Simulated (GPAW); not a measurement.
Entries from a set of simulations; values are calculated unless marked as measured.

```cif
data_tases
_symmetry_space_group_name_H-M 'P 1'
_symmetry_Int_Tables_number 1
_cell_length_a 3.4413
_cell_length_b 3.4413
_cell_length_c 19.1864
_cell_angle_alpha 90.000
_cell_angle_beta 90.000
_cell_angle_gamma 120.000
_cell_volume 196.78
loop_
_atom_site_label
_atom_site_type_symbol
_atom_site_fract_x
_atom_site_fract_y
_atom_site_fract_z
_atom_site_occupancy
Se1 Se 0.66667 0.33333 0.41696 1
Ta2 Ta 0.00000 0.00000 0.50551 1
S3 S 0.33333 0.66667 0.58304 1
_calc_subject '1T-TaSSe monolayer: work function by functional and basis'
_calc_method 'GPAW, PAW setups; slab in vacuum (and 2 further levels or steps)'
_calc_program 'GPAW 26.7.0'
_calc_settings_of_one_run 'mode pw, cutoff 400 eV, PBE, k mesh (9, 9), fermi-dirac smearing, smearing width 0.05 eV, nbands 160, dipole on, probe 5.8 Å, vac 8 Å'
_calc_cost '9 runs, 8 min in all on 1 thread of Arm Neoverse V1, shared host (the runs of this entry)'
_calc_notes 'The relaxation of atoms and cell ran in a fully periodic cell without the dipole layer, so the atoms of this polar layer felt a small spurious field. The cell holds an odd number of electrons, so without spin polarisation it must come out metallic and without a moment, whatever its true state. The layer’s cell and atoms come from the relaxation; spin-orbit coupling and temperature are left out.'
_calc_work_function_upper_and_lower_face '5.111 and 4.733 eV'
_calc_dipole_along_the_normal '-0.0214 e Å'
```

[Logs are printed without paths, hosts, clocks, repeated set-up lines and the standing remarks that a program may print on its own settings, such as how far it seeks lower states.]

[Hosts, paths, dates, database ids (printed as entryN), source tags and the programs' standing remarks are cut or masked in the printed files.]
